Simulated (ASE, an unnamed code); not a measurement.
# Molecular dynamics of CdTe(111) slab, H on both faces (54 atoms), part 2 of 2

Wanted: a short trajectory of CdTe(111) slab, H on both faces (54 atoms) with its pair distributions.

unnamed code; Kohn-Sham DFT, PBE, PAW (set soft_2, large core), plane waves.

The cell: 18 Cd, 18 Te and 18 H. Caps of real hydrogen don't mimic the fractional bonds of a polar compound. The Brillouin zone is sampled at Γ only, in a cell whose shortest periodic width is 12 Å. Spin–orbit coupling is left out.

So far. Step 2 (Dynamics at 300 K): Over the second half of 52 fs the temperature averages 306 K, rising from about 258 to 341 K (means over the first and last quarter of that half). The conserved energy stays within 0.043 meV/atom, peak to peak. From first frame to last H has the largest mean square displacement, 0.048 Å² at the end; the farthest move is 0.33 Å. The run spans 0.05 ps, too short for its means to be equilibrium values.

## (4) Single point at the last frame

The last frame is solved again with fuller output, to read the electronic structure of a thermally displaced geometry.

File input.yaml:

```yaml
crystal:
  lattice:
    - [13.74828, 0.0, 0.0]
    - [-6.87414, 11.90636, 0.0]
    - [0.0, 0.0, 20.03726]
  atoms:
    - { symbol: Cd, position: [0.45478, 0.89228, 0.43614] }
    - { symbol: Te, position: [0.99494, 0.6602, 0.37875] }
    - { symbol: Cd, position: [0.2199, 0.79022, 0.61548] }
    - { symbol: Te, position: [0.45269, 0.89651, 0.56249] }
    [... 44 atom lines left out ...]
    - { symbol: H, position: [0.31971, 0.97878, 0.29843] }
    - { symbol: H, position: [0.55459, 0.10606, 0.71098] }
    - { symbol: H, position: [0.67452, 0.3377, 0.29548] }
    - { symbol: H, position: [0.89963, 0.46639, 0.70278] }
    - { symbol: H, position: [0.65334, 0.00415, 0.30242] }
    - { symbol: H, position: [0.88877, 0.12823, 0.70292] }
kpoints:
  mp_grid: { grid: [1, 1, 1] }
hamiltonian:
  xc: pbe
  pseudopotentials: { kind: paw, core: large }
scf:
  occupations: { method: gaussian, width: 0.025 }
output:
  forces: true
  populations: true
  dos:
    method: { smearing: { sigma: 0.1 } }
    de: 0.1
    projected:
      site_lists:
        Cd: [Cd]
        H: [H]
        Te: [Te]
        slab: [0, 1, 2, 3, 4, 5, 6, 7, 8, 9, 10, 11, 12, 13, 14, 15, 16, 17, 18, 19, 20, 21, 22, 23, 24, 25, 26, 27, 28, 29, 30, 31, 32, 33, 34, 35]
        hydrogen: [36, 37, 38, 39, 40, 41, 42, 43, 44, 45, 46, 47, 48, 49, 50, 51, 52, 53]
  eigenvalues: true
  write_density: true
  write_potential: true
  volumetric_format: npy
```

Run with:

```console
$ dft run input.yaml --threads 8 --pin off --max-ram 15872MiB --backend cpu --events-out ev --progress --plain --runs-dir out
```

Numbers of over 12 decimals in the logs are rounded to 6 here.

What it wrote:

```text
[...]
Crystal: 54 atoms, lattice volume = 3279.939 Å³
Basis set: ecut = 420 eV, 64075 PW (Γ), exchange–correlation on 192×192×270 points (8 copies of the dense FFT grid, shifted against one another)
Bands: 297, of which v1, the nominal top of the filled ones, is band 243 counted from 1 (242 counted from 0)
Symmetry: 1 space group operations
[...]
k-points: 1
[...]
SCF iter   1: F=—  HF=-237884.335890 eV  |F-HF|=—  |Δ(HF+E_count)|=         —  Δρ=2.58e-2  dr2=4.35e1  ethr=3.10e-3  ⟨swp⟩=7.0  Hψ=1313  notcnv=0  defer=21
[...]
SCF iter  10: F=-237872.042735 eV  HF=-237872.042735 eV  |F-HF|=6.82e-8  |Δ(HF+E_count)|=   1.03e-6  Δρ=1.38e-6  dr2=9.62e-8  ethr=2.06e-11  ⟨swp⟩=27.0  Hψ=3212  notcnv=0
SCF 1 converged in 10 iterations: F = -237872.042735 eV  dr2 = 9.62e-8
[...]
WARN: The output density's exchange-correlation potential varies sharply where the density is thin. Do not read a vacuum level from v_tot or v_xc, or from such a field of the output density. On a cell that repeats whose density bears no net charge and no dipole along the vacuum's axis use v_es (v_loc + v_h of the components); [...]
SCF converged after 10 iterations
Free energy (F): -237872.042735 eV
[...]
Internal energy: -237872.042735 eV  (E = F + TS)
E sigma→0 (E₀):  -237872.042735 eV
Fermi energy:    -0.190215 eV
[...]
--- Forces (eV/Å), atoms counted from 1 ---
  atom   1  Cd    -0.32483065    -0.16083917    -1.12112331
  atom   2  Te     0.25214375    -0.00883285     0.06497970
  atom   3  Cd     0.66628740    -0.55529961     0.71606666
  atom   4  Te    -0.34841923    -0.30588566     1.30792241
  atom   5  Cd    -0.05859130     0.06538524    -0.04690272
  atom   6  Te     0.94004432     0.16973263     0.64251618
  atom   7  Cd     0.00824711     0.15239568     0.86499024
  atom   8  Te    -0.01400144    -0.41656622     0.35141331
  atom   9  Cd     0.21705221    -0.19317312    -0.49138944
  atom  10  Te    -0.10048001     0.18454964    -0.59724061
  atom  11  Cd    -0.21321423     0.03200995     0.60298115
  atom  12  Te     0.39314949    -0.08590516     0.35336218
  atom  13  Cd     0.39077955    -0.65800739    -0.07793310
  atom  14  Te     0.10549176     0.04362085     0.07012188
[...]
atom  53  H      0.11629072    -0.03690852     0.03056398
  atom  54  H      0.02228373    -0.08557615    -0.00475127
  max |Σ_I F_I| component: 1.99e-4 eV/Å
--- Band table (eV) ---
[...]
--- Löwdin populations: 54 sites ---
  site symbol       q [e]
     0     Cd     18.8518
     1     Te      6.4460
     2     Cd     18.8909
[...]
53      H      1.3988
  spilling = 0.009021 (of n_electrons = 486.000000)
```

Wall time 23 s (8 threads of Arm Neoverse V1, shared host); peak memory 3.3 GiB.

The program notes that the exchange-correlation potential is rough where the density is thin.

The run gave:

| Quantity | Value |
| --- | --- |
| free energy | -237872.0427 eV |
| free energy per atom | -4405.0378 eV/atom |
| SCF cycles | 10 |
| r.m.s. force component | 0.4055 eV/Å |
| longest force | 1.506 eV/Å |
| Fermi energy | -0.1902 eV |
| gap (highest filled to lowest empty level) | 1.042 eV |
| spilling of the projection | 0.009021 |

Length of the force by element:

```tsv
element	coordination	atoms	mean length of the force (eV/Å)	spread	least	most
Cd	all	18	0.688	0.306	0.0995	1.27
H	all	18	0.396	0.381	0.0596	1.51
Te	all	18	0.706	0.336	0.134	1.39
```

Löwdin charges by element (they lack the spilled electrons, 0.081 e an atom on average):

```tsv
element	coordination	atoms	mean charge (e)	spread	least	most
Cd	all	18	1.12	0.0142	1.10	1.15
H	all	18	-0.189	0.212	-0.416	0.0281
Te	all	18	-0.692	0.243	-0.962	-0.420
```

By region:

```tsv
region	atoms	mean length of the force (eV/Å)
slab	36	0.697
hydrogen	18	0.396
```

Density of states as counts of states in windows of 1 eV (from the Fermi level), total and the larger projections:

```tsv
from (eV)	to (eV)	total	slab	Cd d	Te p	H s	hydrogen	Cd s
-10	-9	89.9	89.3	85.0	1.9	0.5	0.5	0.3
-9	-8	20.0	19.3	19.0	0.3	0.6	0.6	0.0
-8	-7	70.1	69.9	67.5	1.1	0.2	0.2	0.4
-7	-6	13.7	9.9	0.5	6.7	3.6	3.6	2.0
-6	-5	8.6	7.1	0.2	4.9	1.3	1.3	1.5
-5	-4	15.8	14.8	0.4	10.3	0.7	0.7	3.3
-4	-3	18.1	15.9	0.6	10.0	1.7	1.7	4.7
-3	-2	34.8	32.9	1.0	31.1	0.7	0.7	0.4
-2	-1	25.0	16.7	0.9	14.1	7.2	7.2	1.2
-1	0	10.0	6.9	0.4	6.1	2.6	2.6	0.3
0	1	2.0	1.5	0.0	0.5	0.1	0.1	0.8
1	2	27.0	13.5	0.1	7.4	6.2	6.2	4.8
2	3	23.7	8.7	0.1	3.8	2.4	2.4	4.3
3	4	19.5	5.1	0.0	2.5	1.3	1.3	2.4
```

Between -26 and -10 eV lie 36 more states.

The stored curve holds about 342 of the 486 electrons; the rest, give or take the few that broadening carries across the Fermi level, lie in deeper levels below its range.

The levels nearest the highest filled one (over half full), pooled over k-points and spins:

```tsv
level less the highest filled one (eV)	occupation
-0.481	2
-0.456	2
-0.418	2
-0.376	2
-0.0563	2
0	2
1.04	0
1.80	0
1.83	0
1.89	0
1.95	0
1.97	0
```

Planar average of the electrostatic potential energy along the normal, with the Fermi level as zero, after a running mean with a triangular window 4 Å wide at its base:

```tsv
height (Å)	potential energy (eV)
0.0	4.60
0.6	4.43
1.2	4.26
1.6	4.14
2.2	3.97
2.8	3.79
3.4	3.62
4.0	3.39
4.6	3.05
5.0	2.67
5.6	1.75
6.2	0.31
6.8	-1.61
7.4	-3.41
8.0	-4.23
8.5	-3.94
9.1	-2.64
9.6	-1.30
10.2	-0.96
10.8	-1.74
11.4	-2.61
11.9	-2.70
12.5	-1.61
13.1	0.45
13.7	2.63
14.2	4.24
14.8	5.18
15.3	5.50
15.9	5.63
16.5	5.59
17.1	5.45
17.7	5.28
18.3	5.11
18.7	4.99
19.3	4.82
19.9	4.65
```

Valence density in the ca plane at fractional y = 0.114, with atoms of Cd and H within 0.2 Å of it. It is the smooth field of the valence electrons, not physical close to the nuclei.

Values in e/Å³, 13 rows by 16 columns, each cell a mean:
```
 0  0  0  0  0  0  0  0  2  0  0  0  0  0  0  0
 0  0  0  0  0  0  0  1 12  1  0  0  0  0  0  0
 0  0  0  0  0  0  0  0  1  0  0  0  0  0  0  0
 0  0  0  0  0  0  0  0  0  0  0  0  0  0  0  0
 0  0  0  0  0  0  0  0  0  0  0  0  0  0  0  0
 0  0  0  0  0  0  0  1 11  2  1  0  0  0  0  0
 0  0  0  0  0  0  0  0  3  1  0  0  0  0  0  0
 0  0  0  0  0  0  0  0  0  0  0  0  0  0  0  0
 0  0  0  0  0  0  0  0  0  0  0  0  0  0  0  0
 0  0  0  0  0  0  0  1  7  1  0  0  0  0  0  0
 0  0  0  0  0  0  0  1  9  1  0  0  0  0  0  0
 0  0  0  0  0  0  0  0  0  0  0  0  0  0  0  0
 0  0  0  0  0  0  0  0  0  0  0  0  0  0  0  0
```
Columns run along c (16.0 Å, from fractional 0.20 to 1.00 of the cell), rows up along a (13.7 Å). Atoms in or near the plane, at fractional coordinates: Cd at (0.62, 0.22), Cd at (0.63, 0.55), Cd at (0.62, 0.88), H at (0.70, 0.21), H at (0.71, 0.55), H at (0.70, 0.89).

Electrostatic potential energy in the ca plane at fractional y = 0.114, with atoms of Cd and H within 0.2 Å of it. With pseudopotentials it is smooth inside the atoms' cores, unlike the true potential.

Ten even steps from '0' (-20 eV) to '9' (6 eV), each cell a mean:
```
99999999999999888888888888899988766689999999
99999999999999988888888888999987300027889999
99999999999999988888888889999885000004306999
99999999999999988888888888999987300026768999
99999999999999888888888888899988765578999999
99999999999999888888777778889888888899999999
99999999999998888888777777888888889999999999
99999999999998888888777778889888888999999999
99999999999999888888888888899998876678999999
99999999999999988888888888999988510015767999
99999999999999988888888889999987200002402899
99999999999999998888888888999987400004778999
99999999999999988888888888899988765568999999
99999999999999888888877777888887788889999999
99999999999999888888777667888877788999999999
99999999999999888888877777888887788899999999
99999999999999888888888888889988766689999999
99999999999999888888888888899987300027879999
99999999999998888888888888999885000004306999
99999999999998888888888888899886200026778999
99999999999998888888888888889988755578999999
99999999999988888887777777788887788899999999
99999999999988888887766667788877788999999999
99999999999998888888777777888887788899999999
```
Columns run along c (16.0 Å, from fractional 0.00 to 0.80 of the cell; values clipped at the 3rd and 97th percentile), rows up along a (13.7 Å). Atoms in or near the plane, at fractional coordinates: Cd at (0.62, 0.22), Cd at (0.63, 0.55), Cd at (0.62, 0.88), H at (0.70, 0.21), H at (0.71, 0.55), H at (0.70, 0.89).

Mean Löwdin charges: Cd +1.12, H -0.19, Te -0.69 e (they miss 0.90 % of the electrons, so they add up to more than the cell's charge). The potential slopes across the vacuum by 0.29 eV/Å: the slab bears a dipole, and with periodic images along the normal there is no flat vacuum level to read.

The surroundings of H47, which bears the longest force, nearest first, numbered as they follow in the input and with coordinates relative to it.

```tsv
atom	x	y	z	distance (Å)	bonds	Löwdin charge (e)	Fx	Fy	Fz (eV/Å)
H47	0.00	0.00	0.00	0.00	1	0.02	0.06	0.02	-1.50
Te22	-0.05	0.03	1.60	1.60	4	-0.44	0.27	0.19	1.03
Cd5	-2.31	-1.29	2.56	3.68	4	1.14	-0.06	0.07	-0.05
Cd17	2.31	-1.25	2.60	3.70	4	1.13	-0.14	-0.07	-0.28
Cd9	0.03	2.73	2.57	3.75	4	1.13	0.22	-0.19	-0.49
H37	4.49	0.02	-0.13	4.49	1	0.03	-0.03	0.04	-0.34
H51	2.39	-3.83	-0.14	4.52	1	0.02	-0.12	-0.04	0.56
H41	-4.63	0.13	-0.09	4.63	1	0.02	0.03	-0.02	0.14
```

The column of bonds counts only the pairs Cd-H within 2.17 Å, Cd-Te within 3.43 Å, H-Te within 2.16 Å; other neighbours, such as metal atoms beside each other in a compound, aren't counted, and periodic images can show an atom twice.

## (5) Outcome

| Property | Result |
| --- | --- |
| mean temperature, second half | 305.8 K |
| temperature swing, second half | 34.27 K |
| slope of the conserved energy against time, by least squares | -0.0981 meV/atom/ps |
| free energy per atom | -4405.0378 eV/atom |
| r.m.s. force component | 0.4055 eV/Å |
| gap (highest filled to lowest empty level) | 1.042 eV |
| wall time of the 2 DFT runs | 12 min |

**Reading.** Over the second half of 52 fs the temperature averages 306 K, rising from about 258 to 341 K (means over the first and last quarter of that half). The conserved energy stays within 0.043 meV/atom, peak to peak. The run spans 0.05 ps, too short for its means to be equilibrium values. Counting bonds as in the table, all Cd atoms have 4, all H atoms have 1 and all Te atoms have 4 bonded neighbours. Between filled and empty levels lie 1.04 eV at Γ alone; the mesh holds the band edges only if they fold onto it, so the gap at this level can be narrower or closed, and states at the surface or the caps may set it.

**Limits.** The slab bears a dipole and has periodic images along its normal, so a spurious field crosses the vacuum.

[Logs are printed without paths, hosts, clocks, repeated set-up lines and the standing remarks that a program may print on its own settings, such as how far it seeks lower states.]

[Hosts, paths, dates, database ids (printed as entryN), source tags and the programs' standing remarks are cut or masked in the printed files.]
